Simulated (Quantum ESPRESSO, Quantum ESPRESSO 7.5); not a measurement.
# 1T-NiS2, 1 layer: k-mesh convergence

Which setting serves for 1T-NiS2, 1 layer? The runs below step through one kind of setting.

Calculated with Quantum ESPRESSO 7.5; plane-wave DFT, PBE, SSSP efficiency pseudopotentials.

### 1. The starting structure

The cell holds 3 atoms: 2 S and 1 Ni. Its edges and angles: a = 3.350 Å, b = 3.350 Å, c = 19.037 Å, α = 90.0°, β = 90.0°, γ = 120.0°. It derives from NiS2. Vacuum lies along c.

This run has no spin polarisation, although Ni can carry a moment. A spin-polarised state was not tried and may lie lower.

### 2. Self-consistent run: 22×22×1 points

The first run is the reference of the series.

Input file c0.in:

```
&control
  prefix = 'c0'
  outdir = './out'
  pseudo_dir = './pseudo'
  calculation = 'scf'
  tprnfor = .true.
/
&system
  ibrav = 0
  nat = 3
  ntyp = 2
  ecutwfc = 45
  ecutrho = 360
  occupations = 'smearing'
  smearing = 'fd'
  degauss = 0.004
  assume_isolated = 'esm'
  esm_bc = 'bc1'
/
&electrons
  conv_thr = 1e-07
  mixing_beta = 0.4
  electron_maxstep = 120
  mixing_mode = 'local-TF'
/
ATOMIC_SPECIES
  S   32.0600  s_pbe_v1.4.uspp.F.UPF
  Ni  58.6934  ni_pbe_v1.4.uspp.F.UPF
CELL_PARAMETERS angstrom
  3.35000000000000 0.00000000000000 0.00000000000000
  -1.67500000000000 2.90118510267787 0.00000000000000
  0.00000000000000 0.00000000000000 19.03741273841769
ATOMIC_POSITIONS crystal
  S   0.666666666667 0.333333333333 -0.053510757118
  Ni  0.000000000000 0.000000000000 0.000000000000
  S   0.333333333333 0.666666666667 0.053510757118
K_POINTS automatic
  22 22 1 0 0 0
```

Command:

```bash
> OMP_NUM_THREADS=1 mpirun -n 4 pw.x -nk 4 -in c0.in > c0.out
```

Log:

```text
Program PWSCF v.7.5 starts
[citation notice left out]

     Parallel version (MPI & OpenMP), running on       4 processor cores
     Number of MPI processes:                 4
     Threads/MPI process:                     1

     MPI processes distributed on     1 nodes
[...]
Current dimensions of program PWSCF are:
     Max number of different atomic species (ntypx) = 10
     Max number of k-points (npk) =  40000
     Max angular momentum in pseudopotentials (lmaxx) =  4
     Message from routine setup:
     using ibrav=0 with symmetry is DISCOURAGED, use correct ibrav instead

     K-points division:     npool     =       4
     Subspace diagonalization in iterative solution of the eigenvalue problem:
     a serial algorithm will be used

     G-vector sticks info
     --------------------
     sticks:   dense  smooth     PW     G-vecs:    dense   smooth      PW
     Sum        1003     499    151               143923    50991    8395

     Using Slab Decomposition

     bravais-lattice index     =            0
     lattice parameter (alat)  =       6.3306  a.u.
     unit-cell volume          =    1248.6041 (a.u.)^3
     number of atoms/cell      =            3
     number of atomic types    =            2
     number of electrons       =        30.00
     number of Kohn-Sham states=           19
     kinetic-energy cutoff     =      45.0000  Ry
     charge density cutoff     =     360.0000  Ry
     scf convergence threshold =      1.0E-07
     mixing beta               =       0.4000
     number of iterations used =            8  local-TF  mixing
     Exchange-correlation=  SLA  PW   PBX  PBC
                           (   1   4   3   4   0   0   0)

     Effective Screening Medium Method
     =================================
     Boundary Conditions: Vacuum-Slab-Vacuum
     total charge in unit cell        =   0.0000
     grid points for fit at edges     =        4

     celldm(1)=   6.330583  celldm(2)=   0.000000  celldm(3)=   0.000000
     celldm(4)=   0.000000  celldm(5)=   0.000000  celldm(6)=   0.000000

     crystal axes: (cart. coord. in units of alat)
               a(1) = (   1.000000   0.000000   0.000000 )
               a(2) = (  -0.500000   0.866025   0.000000 )
               a(3) = (   0.000000   0.000000   5.682810 )

     reciprocal axes: (cart. coord. in units 2 pi/alat)
               b(1) = (  1.000000  0.577350 -0.000000 )
               b(2) = (  0.000000  1.154701  0.000000 )
               b(3) = (  0.000000 -0.000000  0.175969 )

     PseudoPot. # 1 for S  read from file:
     ./pseudo/s_pbe_v1.4.uspp.F.UPF
     Pseudo is Ultrasoft + core correction, Zval =  6.0
     Generated by new atomic code, or converted to UPF format
     Using radial grid of  907 points,  6 beta functions with:
                l(1) =   0
                l(2) =   0
                l(3) =   1
                l(4) =   1
                l(5) =   2
                l(6) =   2
     Q(r) pseudized with  8 coefficients,  rinner =    1.300   1.300   1.300
                                                       1.300   1.300

     PseudoPot. # 2 for Ni read from file:
     ./pseudo/ni_pbe_v1.4.uspp.F.UPF
     Pseudo is Ultrasoft + core correction, Zval = 18.0
     Generated by new atomic code, or converted to UPF format
     Using radial grid of  865 points,  6 beta functions with:
                l(1) =   0
                l(2) =   0
                l(3) =   1
                l(4) =   1
                l(5) =   2
                l(6) =   2
     Q(r) pseudized with 10 coefficients,  rinner =    0.980   0.980   0.980
                                                       0.980   0.980

     atomic species   valence    mass     pseudopotential
     S                 6.00    32.06000     S ( 1.00)
     Ni               18.00    58.69340     Ni( 1.00)

     12 Sym. Ops., with inversion, found

   Cartesian axes

     site n.     atom                  positions (alat units)
         1        S      tau(   1) = (   0.5000000   0.2886751  -0.3040915  )
         2        Ni     tau(   2) = (   0.0000000   0.0000000   0.0000000  )
         3        S      tau(   3) = (  -0.0000000   0.5773503   0.3040915  )

     number of k points=    52  Fermi-Dirac smearing, width (Ry)=  0.0040
                       cart. coord. in units 2pi/alat
        k(    1) = (   0.0000000   0.0000000   0.0000000), wk =   0.0041322
        k(    2) = (   0.0000000   0.0524864   0.0000000), wk =   0.0247934
        k(    3) = (   0.0000000   0.1049728   0.0000000), wk =   0.0247934
        k(    4) = (   0.0000000   0.1574592   0.0000000), wk =   0.0247934
        k(    5) = (   0.0000000   0.2099456   0.0000000), wk =   0.0247934
        k(    6) = (   0.0000000   0.2624319   0.0000000), wk =   0.0247934
        k(    7) = (   0.0000000   0.3149183   0.0000000), wk =   0.0247934
        k(    8) = (   0.0000000   0.3674047   0.0000000), wk =   0.0247934
        k(    9) = (   0.0000000   0.4198911   0.0000000), wk =   0.0247934
        k(   10) = (   0.0000000   0.4723775   0.0000000), wk =   0.0247934
[...]
k(   52) = (   0.3181818   0.5511071   0.0000000), wk =   0.0247934

     Dense  grid:   143923 G-vectors     FFT dimensions: (  40,  40, 225)

     Smooth grid:    50991 G-vectors     FFT dimensions: (  27,  27, 160)

     Estimated max dynamical RAM per process >     227.79 MB

     Estimated total dynamical RAM >     805.74 MB

     Initial potential from superposition of free atoms

     starting charge      27.9999, renormalised to      30.0000

     negative rho (up, down):  1.273E-04 0.000E+00
     Starting wfcs are   21 randomized atomic wfcs

     total cpu time spent up to now is        2.1 secs

     per-process dynamical memory:   101.3 Mb

     Self-consistent Calculation

     iteration #  1     ecut=    45.00 Ry     beta= 0.40
     Davidson diagonalization with overlap
     ethr =  1.00E-02,  avg # of iterations = 12.1

     negative rho (up, down):  9.981E-03 0.000E+00

     total cpu time spent up to now is        9.5 secs

     total energy              =    -387.55715744 Ry
     estimated scf accuracy    <      38.88757488 Ry

     iteration #  2     ecut=    45.00 Ry     beta= 0.40
[...]
negative rho (up, down):  1.103E-02 0.000E+00

[...]
total energy              =    -391.32236335 Ry
     estimated scf accuracy    <       0.07111217 Ry

     iteration #  3     ecut=    45.00 Ry     beta= 0.40
[...]
c_bands:  2 eigenvalues not converged
     c_bands:  2 eigenvalues not converged
[...]
total energy              =    -391.50327766 Ry
     estimated scf accuracy    <       0.00188117 Ry

     iteration #  9     ecut=    45.00 Ry     beta= 0.40
[...]
c_bands:  1 eigenvalues not converged
     c_bands:  2 eigenvalues not converged
[...]
negative rho (up, down):  3.814E-03 0.000E+00

[...]
total energy              =    -391.50353768 Ry
     estimated scf accuracy    <       0.00037252 Ry

     iteration # 10     ecut=    45.00 Ry     beta= 0.40
[...]
c_bands:  1 eigenvalues not converged
     c_bands:  2 eigenvalues not converged
     c_bands:  1 eigenvalues not converged
     c_bands:  2 eigenvalues not converged
     c_bands:  1 eigenvalues not converged
     c_bands:  1 eigenvalues not converged
[...]
negative rho (up, down):  2.463E-03 0.000E+00

[...]
total energy              =    -391.50374439 Ry
     estimated scf accuracy    <       0.00013880 Ry

     iteration # 11     ecut=    45.00 Ry     beta= 0.40
[...]
c_bands:  1 eigenvalues not converged
     c_bands:  1 eigenvalues not converged
     c_bands:  1 eigenvalues not converged
     c_bands:  1 eigenvalues not converged
     c_bands:  1 eigenvalues not converged
     c_bands:  2 eigenvalues not converged
[...]
negative rho (up, down):  1.083E-03 0.000E+00

[...]
total energy              =    -391.50377634 Ry
     estimated scf accuracy    <       0.00022289 Ry

     iteration # 12     ecut=    45.00 Ry     beta= 0.40
[...]
c_bands:  1 eigenvalues not converged
     c_bands:  1 eigenvalues not converged
     c_bands:  1 eigenvalues not converged
     c_bands:  2 eigenvalues not converged
     c_bands:  1 eigenvalues not converged
     c_bands:  1 eigenvalues not converged
[...]
negative rho (up, down):  3.151E-04 0.000E+00

[...]
total energy              =    -391.50388495 Ry
     estimated scf accuracy    <       0.00002441 Ry

     iteration # 13     ecut=    45.00 Ry     beta= 0.40
[...]
c_bands:  1 eigenvalues not converged
     c_bands:  1 eigenvalues not converged
     c_bands:  2 eigenvalues not converged
     c_bands:  1 eigenvalues not converged
     c_bands:  2 eigenvalues not converged
     c_bands:  1 eigenvalues not converged
     c_bands:  2 eigenvalues not converged
[...]
negative rho (up, down):  2.792E-04 0.000E+00

[...]
total energy              =    -391.50391149 Ry
     estimated scf accuracy    <       0.00017229 Ry

     iteration # 14     ecut=    45.00 Ry     beta= 0.40
[...]
negative rho (up, down):  2.832E-04 0.000E+00

[...]
total energy              =    -391.50386953 Ry
     estimated scf accuracy    <       0.00009400 Ry

[...]
iteration # 17     ecut=    45.00 Ry     beta= 0.40
[...]
negative rho (up, down):  2.719E-04 0.000E+00

[...]
total energy              =    -391.50388488 Ry
     estimated scf accuracy    <       0.00000081 Ry

     iteration # 18     ecut=    45.00 Ry     beta= 0.40
[...]
negative rho (up, down):  2.884E-04 0.000E+00

[...]
total energy              =    -391.50388272 Ry
     estimated scf accuracy    <       0.00000719 Ry

     iteration # 19     ecut=    45.00 Ry     beta= 0.40
[...]
negative rho (up, down):  2.982E-04 0.000E+00

[...]
total energy              =    -391.50388088 Ry
     estimated scf accuracy    <       0.00000262 Ry

     iteration # 20     ecut=    45.00 Ry     beta= 0.40
[...]
negative rho (up, down):  2.948E-04 0.000E+00

[...]
total energy              =    -391.50388157 Ry
     estimated scf accuracy    <       0.00000192 Ry

     iteration # 21     ecut=    45.00 Ry     beta= 0.40
[...]
negative rho (up, down):  3.055E-04 0.000E+00

[...]
total energy              =    -391.50387979 Ry
     estimated scf accuracy    <       0.00000243 Ry

     iteration # 22     ecut=    45.00 Ry     beta= 0.40
[...]
negative rho (up, down):  2.984E-04 0.000E+00

[...]
total energy              =    -391.50388019 Ry
     estimated scf accuracy    <       0.00000133 Ry

     iteration # 23     ecut=    45.00 Ry     beta= 0.40
[...]
negative rho (up, down):  3.003E-04 0.000E+00

[...]
total energy              =    -391.50387988 Ry
     estimated scf accuracy    <       0.00000012 Ry

     iteration # 24     ecut=    45.00 Ry     beta= 0.40
[...]
negative rho (up, down):  2.938E-04 0.000E+00

[...]
End of self-consistent calculation

          k = 0.0000 0.0000 0.0000 (  6353 PWs)   bands (ev):

  -110.0173 -70.5017 -70.5017 -70.2162 -21.3951 -17.9537 -11.0513 -11.0513
   -10.9215  -8.5301  -8.5301  -6.8927  -6.2789  -6.0618  -6.0618  -3.8578
    -3.8578  -0.7248  -0.6540

          k = 0.0000 0.0525 0.0000 (  6381 PWs)   bands (ev):

  -110.0173 -70.5019 -70.5018 -70.2162 -21.3665 -17.9495 -11.0777 -11.0379
   -10.8995  -8.5580  -8.5489  -6.9380  -6.2366  -6.1460  -6.0967  -3.9523
    -3.8646  -0.6555  -0.6159

          k = 0.0000 0.1050 0.0000 (  6367 PWs)   bands (ev):

  -110.0173 -70.5022 -70.5019 -70.2162 -21.2815 -17.9380 -11.1516 -10.9978
   -10.8348  -8.6488  -8.6023  -7.0910  -6.3680  -6.2012  -6.0809  -4.2085
    -3.8788  -0.5071  -0.4859

          k = 0.0000 0.1575 0.0000 (  6349 PWs)   bands (ev):

  -110.0172 -70.5027 -70.5020 -70.2161 -21.1416 -17.9226 -11.2604 -10.9323
   -10.7325  -8.8254  -8.6823  -7.3520  -6.5702  -6.3728  -5.8771  -4.5669
    -3.8871  -0.3303  -0.2798

          k = 0.0000 0.2099 0.0000 (  6350 PWs)   bands (ev):

  -110.0172 -70.5034 -70.5022 -70.2160 -20.9500 -17.9092 -11.3908 -10.8434
   -10.6043  -9.1097  -8.7782  -7.6254  -6.7506  -6.6022  -5.6544  -4.9515
    -3.8808  -0.1153  -0.0488

          k = 0.0000 0.2624 0.0000 (  6352 PWs)   bands (ev):

  -110.0172 -70.5042 -70.5024 -70.2159 -20.7113 -17.9058 -11.5367 -10.7345
   -10.4829  -9.4538  -8.8777  -7.8268  -6.9453  -6.8736  -5.6182  -5.1377
    -3.8599   0.0353   0.2037

[...]
the Fermi energy is    -5.3110 ev

!    total energy              =    -391.50387981 Ry
     estimated scf accuracy    <          7.8E-09 Ry
     smearing contrib. (-TS)   =      -0.00007185 Ry
     internal energy E=F+TS    =    -391.50380797 Ry

     The total energy is F=E-TS. E is the sum of the following terms:
     one-electron contribution =     296.92614982 Ry
     hartree contribution      =    -152.35872080 Ry
     xc contribution           =     -52.50367309 Ry
     ewald contribution        =    -483.56756390 Ry

     convergence has been achieved in  24 iterations

     negative rho (up, down):  2.938E-04 0.000E+00

     Forces acting on atoms (cartesian axes, Ry/au):

     atom    1 type  1   force =     0.00000000   -0.00000000   -0.07836732
     atom    2 type  2   force =     0.00000000   -0.00000000    0.00000000
     atom    3 type  1   force =     0.00000000    0.00000000    0.07836732

     Total force =     0.110828     Total SCF correction =     0.000187

[...]
=------------------------------------------------------------------------------=
   JOB DONE.
=------------------------------------------------------------------------------=
[...]
```

It took 2.3 min on 4 MPI ranks of Arm Neoverse V1, shared host; peak memory 0.92 GiB; 9.2 min of CPU time.

This step gave:

- free energy: -5326.6816 eV
- energy at zero smearing: -5326.6812 eV
- Fermi energy: -5.311 eV
- valence top, on the run's zero: -5.545 eV
- conduction bottom, on the run's zero: -5.138 eV
- gap by band count: 0.4069 eV
- vacuum line at the lower end of the cell, over the valence top: 5.545 eV
- vacuum line at the upper end of the cell, over the valence top: 5.545 eV

Electrostatic potential energy of an electron; zero at the highest filled level of the SCF mesh. The potential energy, planar mean by z:

| z (Å) | potential energy, planar mean (eV) |
| --- | --- |
| -9.0 | 5.54 |
| -8.5 | 5.54 |
| -8.0 | 5.54 |
| -7.5 | 5.54 |
| -7.0 | 5.54 |
| -6.5 | 5.54 |
| -6.0 | 5.54 |
| -5.5 | 5.54 |
| -5.0 | 5.54 |
| -4.5 | 5.54 |
| -4.0 | 5.54 |
| -3.5 | 5.52 |
| -3.0 | 5.43 |
| -2.5 | 5.04 |
| -2.0 | 3.25 |
| -1.5 | -4.38 |
| -1.0 | -13.1 |
| -0.5 | -11.5 |
| 0.0 | -15.4 |
| 0.5 | -11.5 |
| 1.0 | -13.1 |
| 1.5 | -4.38 |
| 2.0 | 3.25 |
| 2.5 | 5.04 |
| 3.0 | 5.43 |
| 3.5 | 5.52 |
| 4.0 | 5.54 |
| 4.5 | 5.54 |
| 5.0 | 5.54 |
| 5.5 | 5.54 |
| 6.0 | 5.54 |
| 6.5 | 5.54 |
| 7.0 | 5.54 |
| 7.5 | 5.54 |
| 8.0 | 5.54 |
| 8.5 | 5.54 |
| 9.0 | 5.54 |

The program's own clock; routines nest. Time by routine:

| routine | wall time (s) | calls |
| --- | --- | --- |
| PWSCF | 138.3 | 1 |
| electrons | 135.3 | 1 |
| c_bands | 99.21 | 24 |
| cegterg | 85.6 | 312 |
| h_psi | 66.38 | 2975 |
| fftw | 60.05 | 50870 |
| vloc_psi | 57.5 | 2975 |
| sum_band | 16.42 | 24 |
| mix_rho | 9.11 | 24 |
| newd | 6.49 | 25 |
| ffts | 5.42 | 2878 |
| calbec | 5.28 | 3339 |
| add_vuspsi | 4.46 | 2975 |
| s_psi | 4.31 | 2975 |

The vacuum levels are read from the outermost 0.7 Å of the cell on either side.

The run needed 24 iterations to bring the estimated error under 1e-07 Ry; the largest force on any atom, held or free, is 2.01 eV/Å, so this geometry is far from relaxed and its levels are not those of the real material.

Inside the slab this potential holds the local part of the pseudopotentials, which can be repulsive at the nuclei; only its value in the vacuum has a meaning of its own.

### 3. Self-consistent run: 16×16×1 points

c1.in is the input of step 2 with these lines changed:

```diff
@@ -1,3 +1,3 @@
 &control
-  prefix = 'c0'
+  prefix = 'c1'
   outdir = './out'
@@ -37,2 +37,2 @@
 K_POINTS automatic
-  22 22 1 0 0 0
+  16 16 1 0 0 0
```

Command:

```bash
> OMP_NUM_THREADS=1 mpirun -n 4 pw.x -nk 4 -in c1.in > c1.out
```

Log:

```text
[banner, memory and clock lines left out]
Program PWSCF v.7.5 starts
[...]
Message from routine setup:
[...]
number of electrons       =        30.00
     number of Kohn-Sham states=           19
     kinetic-energy cutoff     =      45.0000  Ry
     charge density cutoff     =     360.0000  Ry
[...]
number of k points=    30  Fermi-Dirac smearing, width (Ry)=  0.0040
[...]
Dense  grid:   143923 G-vectors     FFT dimensions: (  40,  40, 225)
[...]
negative rho (up, down):  1.273E-04 0.000E+00
     Starting wfcs are   21 randomized atomic wfcs
[...]
negative rho (up, down):  1.034E-02 0.000E+00
[...]
estimated scf accuracy    <      39.02706661 Ry
[...]
negative rho (up, down):  1.266E-02 0.000E+00
[...]
estimated scf accuracy    <       0.06679551 Ry
[...]
negative rho (up, down):  1.073E-02 0.000E+00
[...]
estimated scf accuracy    <       0.22793928 Ry
[...]
negative rho (up, down):  6.520E-03 0.000E+00
[...]
estimated scf accuracy    <       0.06292981 Ry
[...]
negative rho (up, down):  4.004E-03 0.000E+00
[...]
estimated scf accuracy    <       0.04688691 Ry
[...]
negative rho (up, down):  2.612E-03 0.000E+00
[...]
estimated scf accuracy    <       0.00163475 Ry
[...]
negative rho (up, down):  2.749E-03 0.000E+00
[...]
estimated scf accuracy    <       0.00289482 Ry
[...]
negative rho (up, down):  3.347E-03 0.000E+00
[...]
estimated scf accuracy    <       0.00221128 Ry
[...]
negative rho (up, down):  2.877E-03 0.000E+00
[...]
estimated scf accuracy    <       0.00066989 Ry
[...]
negative rho (up, down):  2.241E-03 0.000E+00
[...]
estimated scf accuracy    <       0.00050352 Ry
[...]
negative rho (up, down):  1.626E-03 0.000E+00
[...]
estimated scf accuracy    <       0.00065969 Ry
[...]
negative rho (up, down):  1.229E-03 0.000E+00
[...]
estimated scf accuracy    <       0.00002442 Ry
[...]
negative rho (up, down):  5.216E-04 0.000E+00
[...]
estimated scf accuracy    <       0.00031865 Ry
[...]
negative rho (up, down):  3.507E-04 0.000E+00
[...]
estimated scf accuracy    <       0.00035195 Ry
[...]
negative rho (up, down):  3.890E-04 0.000E+00
[...]
estimated scf accuracy    <       0.00000266 Ry
[...]
negative rho (up, down):  2.978E-04 0.000E+00
[...]
estimated scf accuracy    <       0.00000997 Ry
[...]
negative rho (up, down):  2.769E-04 0.000E+00
[...]
estimated scf accuracy    <       0.00000556 Ry
[...]
negative rho (up, down):  2.649E-04 0.000E+00
[...]
estimated scf accuracy    <       0.00000211 Ry
[...]
negative rho (up, down):  2.720E-04 0.000E+00
[...]
estimated scf accuracy    <       0.00000016 Ry
[...]
negative rho (up, down):  2.939E-04 0.000E+00
[...]
the Fermi energy is    -5.3015 ev
!    total energy              =    -391.50387956 Ry
     estimated scf accuracy    <       0.00000007 Ry
     smearing contrib. (-TS)   =      -0.00006519 Ry
     internal energy E=F+TS    =    -391.50381437 Ry
[...]
one-electron contribution =     296.93193435 Ry
     hartree contribution      =    -152.36497090 Ry
     xc contribution           =     -52.50321393 Ry
     ewald contribution        =    -483.56756390 Ry
     convergence has been achieved in  20 iterations
     negative rho (up, down):  2.939E-04 0.000E+00
[...]
Total force =     0.111179     Total SCF correction =     0.000109
[...]
```

It took 86 s on 4 MPI ranks; peak memory 0.69 GiB.

Numbers from this step:

```
Fermi energy                         : -5.301 eV
conduction bottom, on the run's zero : -5.069 eV
gap by band count                    : 0.4761 eV
```

The program's own clock; routines nest. Time by routine:

| routine | wall time (s) | calls |
| --- | --- | --- |
| PWSCF | 85.68 | 1 |
| electrons | 83.17 | 1 |
| c_bands | 56.03 | 20 |
| cegterg | 49.98 | 160 |
| h_psi | 38.57 | 1708 |
| fftw | 34.44 | 29088 |
| vloc_psi | 33.43 | 1708 |
| sum_band | 10.76 | 20 |
| mix_rho | 7.45 | 20 |
| newd | 5.6 | 21 |
| ffts | 4.5 | 2378 |
| v_of_rho | 3.5 | 21 |
| calbec | 2.99 | 1900 |
| add_vuspsi | 2.58 | 1708 |

Counted from each run's own zero (the valence top), the vacuum level differs from the first run's by +1 meV.

[end of part 1 of 2]

[Logs are printed without paths, hosts, clocks, repeated set-up lines and the standing remarks that a program may print on its own settings, such as how far it seeks lower states.]

[Hosts, paths, dates, database ids (printed as entryN), source tags and the programs' standing remarks are cut or masked in the printed files.]

[Maps of the electrostatic potential energy from the unnamed code leave out the sawtooth potential of an applied field or a dipole correction, so their vacuum need not be flat; planar profiles and work functions include it.]
